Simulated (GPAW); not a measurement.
```cif
data_ge7h
_symmetry_space_group_name_H-M 'P 1'
_symmetry_Int_Tables_number 1
_cell_length_a 4.0008
_cell_length_b 4.0008
_cell_length_c 37.5165
_cell_angle_alpha 90.000
_cell_angle_beta 90.000
_cell_angle_gamma 60.000
_cell_volume 520.06
loop_
_atom_site_label
_atom_site_type_symbol
_atom_site_fract_x
_atom_site_fract_y
_atom_site_fract_z
_atom_site_occupancy
H1 H 0.00000 0.00000 0.81336 1
Ge2 Ge 0.00000 0.00000 0.77162 1
Ge3 Ge 0.66667 0.66667 0.75066 1
Ge4 Ge 0.66667 0.66667 0.68537 1
Ge5 Ge 0.33333 0.33333 0.66341 1
Ge6 Ge 0.33333 0.33333 0.59796 1
Ge7 Ge 0.00000 0.00000 0.57619 1
Ge8 Ge 0.00000 0.00000 0.51088 1
Ge9 Ge 0.66667 0.66667 0.48912 1
Ge10 Ge 0.66667 0.66667 0.42381 1
Ge11 Ge 0.33333 0.33333 0.40204 1
Ge12 Ge 0.33333 0.33333 0.33659 1
Ge13 Ge 0.00000 0.00000 0.31463 1
Ge14 Ge 0.00000 0.00000 0.24934 1
Ge15 Ge 0.66667 0.66667 0.22838 1
H16 H 0.66667 0.66667 0.18664 1
_calc_subject 'An H-terminated Ge(111) film of 14 planes: surface electronic structure'
_calc_method 'DFT, PBEsol, PAW datasets of GPAW, plane waves, scalar-relativistic'
_calc_program 'GPAW 26.7.0'
_calc_settings_of_one_run 'cutoff 500 eV, 6×6×1 k-mesh, Fermi-Dirac occupations, smearing width 0.02 eV, gpaw pw, DOS method Gaussian, spectral half width 0.1 eV, supercell matrix ([1, 0, 0], [0, 1, 0], [0, 0, 1]), weights of the smooth orbitals' Fourier coefficients, renormalised'
_calc_cost '2 runs, 22 min in all on 2 MPI ranks of Intel Xeon at 2.80GHz (Skylake/Cascade Lake), shared host (the runs of this entry)'
_calc_notes 'The affinity uses the Kohn–Sham gap, which is too small, so the true affinity is lower and the true ionisation potential usually higher.'
_calc_ionisation_potential '4.26 eV'
_calc_electron_affinity_kohn_sham '4.01 eV'
```

[Logs are printed without paths, hosts, clocks, repeated set-up lines and the standing remarks that a program may print on its own settings, such as how far it seeks lower states.]

[Hosts, paths, dates, database ids (printed as entryN), source tags and the programs' standing remarks are cut or masked in the printed files.]

[Maps of the electrostatic potential energy from the unnamed code leave out the sawtooth potential of an applied field or a dipole correction, so their vacuum need not be flat; work functions include it.]
